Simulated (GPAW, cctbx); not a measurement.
# WC: deformation density and structure factors from DFT

Question: by how much does bonding change the X-ray structure factors of WC, how firmly does DFT give the change, and what does a routine refinement make of it?

The start was typed in with rough parameters and relaxed. All numbers below are calculated.

## 1. Find the equilibrium geometry

The density hangs on the geometry, so cell and atoms are relaxed first, with the symmetry held. The cutoff is set higher than for the density because stress converges slowly with plane waves.

Settings: GPAW 26.7.0, PBE, 670 eV, 8×9×9 k-points (along the axes of the calculation cell), Fermi–Dirac width 0.1 eV, BFGS to 0.03 eV/Å.

```text
cell
1.0
     0.000000000    0.000000000    2.850000000
     2.920000000    0.000000000    0.000000000
    -1.460000000    2.528794179    0.000000000
W C
1 1
Direct
0.000000000 0.000000000 0.000000000
0.500000000 0.333333333 0.666666667
```

```console
$ OMP_NUM_THREADS=1 mpirun -n 4 gpaw python run.py > gpaw.log
```

```text
BFGS:    0      -21.119513        0.074777
BFGS:    1      -21.119604        0.045934
BFGS:    2      -21.119671        0.004209
cell  2.8457 2.9221 2.9221  120.00 90.00 90.00
volume 21.043 A^3, largest force 0.000 eV/A, largest stress 0.06 GPa
```

After 2 steps the volume has changed by 0.0 % and the energy by 0.000 eV; the largest stress left is 0.06 GPa. It took 9.2 s on 4 cores of Arm Neoverse V2 (shared host), peak memory 0.66 GiB.

Relaxed structure: P-6m2 (no. 187), a = 2.9221 Å, b = 2.9221 Å, c = 2.8457 Å, α = 90.00°, β = 90.00°, γ = 120.00°.

| atom | mult. | x | y | z |
| --- | --- | --- | --- | --- |
| W1 | 1 | 0 | 0 | 0 |
| C1 | 1 | 1/3 | 2/3 | 1/2 |

## 2. The all-electron density

X-rays see the whole electron density, so the PAW density is rebuilt with its core regions. Subtracting spherical free atoms from the same code cancels the cores and leaves the deformation density Δρ, the part due to bonding.

Settings: PBE, 550 eV, 8×9×9 k-points (along the axes of the calculation cell), Fermi–Dirac width 0.1 eV; primitive cell of 2 atoms.

```console
$ OMP_NUM_THREADS=1 mpirun -n 4 gpaw python run.py > gpaw.log
```

```text
|iter:   1|       0s |  -22.645802 | -0.06 |       |
|iter:   2|       0s |  -22.163867 | -2.15 | -0.93 |
|iter:   3|       0s |  -21.095698 | -1.21 | -0.99 |
...
|iter:   6|       1s |  -21.110969c| -5.25 | -3.06 |
|iter:   7|       1s |  -21.110968c| -6.54 | -3.63 |
|iter:   8|       1s |  -21.110967c| -7.90c| -4.29c|
```

```text
grid (32, 32, 32)  electrons 80.000  moved by bonding 0.504 e
deformation density beyond 0.5 A of the nuclei: max 0.130, min -0.139 e/A^3
atom        x       y       z   Voronoi charge  moment
W 1    0.0000  0.0000  0.0000      0.351       0.00
C 2    0.5000  0.3333  0.6667     -0.351       0.00
mean inner potential of superposed free atoms 33.910 V
total magnetic moment 0.000 muB
```

Deformation density in a plane through the shortest contact of the W atom at the origin, in 0.01 e/Å³ (clipped at ±99); x from -1.6 to 3.8 Å, y from 2.4 down to -2.4 Å:

```text
  .  -5  -3   9   9   .   .   1   2   0   1   5   6   1  -8 -14
  .  -6  -2  11  10   .   .   7   7   3   4   6   6   2  -4  -6
 -3  -6  -1   9  12  11   9   8   4   1   2   3   1  -1  -4  -4
 -8  -2   2   3   6   9   7   2  -1   0   3   3  -1  -4  -5  -4
 -2   1   0  -5  -7  -6  -7  -4   0   5   8   6   0  -3  -4  -4
 -3  -3  -9  -3   .   .  -6  -6   6   9   .   .   0   0  -2  -1
 -4  -6 -14  -7   .   .  -6  -3  11  10   .   .   4   6   2   3
 -1  -1  -5  -3   .   .  -4  -3   9  12   .   .   8   7   2   3
  3   5   3  -6 -14 -10  -5   0   6  10  12  10   5   1  -1   2
  6   6   3  -3  -7  -4   1   2  -2  -3  -1  -1  -2  -1   2   6
  4   3   0  -3  -4  -2   0  -4  -5  -3  -6  -8  -7   2   7   8
  3   0  -3  -4  -5  -4  -5 -13  -6   .   .  -4  -5   8  10   .
  7   2  -3  -4  -4  -3  -4 -10  -5   .   .  -3  -4  10  12   .
```

Atoms in or within 0.15 Å of the plane: W (1.8, -2.2), W (0.0, 0.0), C (2.2, 0.0), C (0.4, 2.2) Å. Dots mark points within about 0.45 Å of a nucleus; large values next to them are atomic features.

C gains most (-0.35 e) and W loses most (+0.35 e), as electronegativity suggests. Such charges fall far short of formal ones, since overlapping free atoms already put density on their neighbours. Along the shortest contact from the W atom at the map's origin, W–C at 2.21 Å, Δρ is +0.04 e/Å³ at the midpoint and highest, +0.13, 1.46 Å from W (points within 0.5 Å of a nucleus left out): little piles up between the atoms. At the midpoints of other shortest contacts it is +0.02 (W–W, 2.85 Å) and -0.01 (C–C, 2.85 Å) e/Å³. Point values carry grid noise of about 0.01 e/Å³. The run needed 8 iterations, 4.6 s.

## 3. Structure factors

The Fourier components of Δρ, added to those of the free atoms, give the static X-ray structure factors; the Mott–Bethe relation turns them into the Fourier components V of the potential that fast electrons feel.

```text
static structure factors of the conventional cell: F in electrons, V (Mott-Bethe) in volts
   h  k  l      d  |F| table  |F| free   |F| DFT   change   |V| free  |V| DFT  change %
   0  0  1  2.8457    60.340    60.299    60.016   -0.282    13.584   14.082      3.7
   1  0  0  2.5306    60.947    60.882    60.683   -0.198    14.519   14.753      1.6
   1  0  1  1.8910    59.441    59.322    59.258   -0.064    13.975   14.013      0.3
   1  1  0  1.4610    55.013    54.931    54.967    0.036    11.656   11.639     -0.1
   0  0  2  1.4228    54.371    54.298    54.335    0.037    11.334   11.318     -0.1
   1  1  1  1.2997    48.113    48.052    48.114    0.061     7.340    7.318     -0.3
   2  0  0  1.2653    48.530    48.482    48.511    0.029     7.956    7.951     -0.1
   1  0  2  1.2403    48.066    48.023    48.102    0.079     7.798    7.774     -0.3
   2  0  1  1.1562    48.241    48.221    48.283    0.062     8.452    8.435     -0.2
   1  1  2  1.0193    45.847    45.828    45.831    0.003     7.734    7.733     -0.0
   2  1  0  0.9565    41.731    41.692    41.718    0.025     5.893    5.888     -0.1
   0  0  3  0.9486    40.679    40.638    40.680    0.042     5.363    5.354     -0.2
   2  0  2  0.9455    41.441    41.400    41.378   -0.022     5.816    5.819      0.1
   2  1  1  0.9066    41.981    41.927    41.917   -0.010     6.321    6.322      0.0
```

The largest X-ray change is -0.28 e on 001, 0.5 % of |F|. For electrons V goes as (Z − F)/g², so a change of F counts against Z − F, which is small at low angle and wherever the atoms' terms cancel: |V| of 001 moves by +3.7 % (13.58 to 14.08 V) against -0.5 % in |F|. The last three rows change by 0.04 e or less, against 0.28 e at the top: the effect is concentrated at low angle. The tabulated Hartree–Fock atoms differ from the free DFT atoms by up to 0.12 e, so the choice of reference atom matters too.

## 4. The functional ladder

The same geometry is run with other functionals, to see whether the bonding signal is larger than the spread between approximations. Free atoms are LDA for LDA and PBE otherwise; meta-GGAs and hybrids keep PBE cores. Any other changed setting is in the row's label.

| run | ΔF 001 (e) | ΔF 100 (e) | ΔF 102 (e) | q(C) (e) | moved (e) | time |
| --- | --- | --- | --- | --- | --- | --- |
| PBE | -0.282 | -0.198 | +0.079 | -0.351 | 0.504 | 4.6 s |
| LDA | -0.278 | -0.191 | +0.073 | -0.340 | 0.491 | 4.3 s |
| RPBE | -0.281 | -0.198 | +0.082 | -0.353 | 0.504 | 4.6 s |
| r2SCAN | -0.275 | -0.189 | +0.089 | -0.357 | 0.529 | 7.4 s |
| PBE 300 eV | -0.269 | -0.192 | +0.090 | -0.344 | 0.476 | 3.6 s |
| PBE 750 eV | -0.282 | -0.198 | +0.080 | -0.352 | 0.489 | 6.1 s |
| PBE 3×3×3 | -0.275 | -0.210 | +0.090 | -0.359 | 0.506 | 3.3 s |
| PBE 150 eV (unsound) | -0.129 | -0.128 | +0.158 | -0.272 | 0.612 | 3.3 s |

At the base's settings ΔF(001) spans -0.282 to -0.275 e, a spread of 2 % of the PBE value; over the three listed reflections the spread is at most 20 %, so sign and size hold across the functionals. The run marked unsound (cutoff far too low) misses ΔF(001) by 0.153 e. Times are from shared hosts.

## 5. What a spherical-atom refinement makes of it

Routine crystallography fits spherical atoms. To see the bias, intensities are simulated from tabulated atoms plus the DFT change ΔF, so that bonding alone can misfit (676 reflections of the full sphere, merged to the counts below, to 0.5 Å, 0.5 % proportional noise plus counting noise, assumed isotropic U as listed, Δρ smeared by the mean U) and refined with cctbx over different ranges.

```
                    range  data      R1  GooF  U W1 (true 0.0022)  U C1 (true 0.005)  largest shift (Å)  Δρ max, min (e/Å³)
                 all data    90  0.0019  1.18              0.0022             0.0052             0.0000         0.18, -0.24
 low resolution, d > 0.84    26  0.0016  1.26              0.0021             0.0071             0.0000         0.12, -0.12
     high order, d < 0.75    57  0.0019  1.03              0.0022             0.0051             0.0000         0.23, -0.12
occupancies free, d > 0.7    40  0.0018  1.29              0.0023             0.0066             0.0000         0.16, -0.14
```

With all data GooF is 1.18, so at this noise the bonding hardly shows; the top residual peak, near noise level, lies 0.70 Å from W and 1.83 Å from C. No U is off by more than 3 s.u. at low resolution. Symmetry fixes every coordinate, so the shifts are zero by construction. With W1 held at 1 and the scale free, the other occupancies refine to C1 1.014(0.025), within three s.u. of full.

## 6. Answer

Bonding moves 0.50 e in the primitive cell of WC and changes the structure factors of the conventional cell in the table above by at most 0.28 e (001, 0.5 %). The shortest bond, W–C, has Δρ = +0.04 e/Å³ at its midpoint. At the base's settings ΔF(001) spans -0.282 to -0.275 e, a spread of 2 % of the PBE value; over the three listed reflections the spread is at most 20 %, so sign and size hold across the functionals. With all data GooF is 1.18, so at this noise the bonding hardly shows. Limits: static density, frozen cores, no spin–orbit coupling.

[Outputs are excerpts: Python notices, other lines and further rows are left out; steps that failed or that the build refused (PBEsol, TPSS) are not shown.]

[Logs are printed without paths, hosts, clocks, repeated set-up lines and the standing remarks that a program may print on its own settings, such as how far it seeks lower states.]
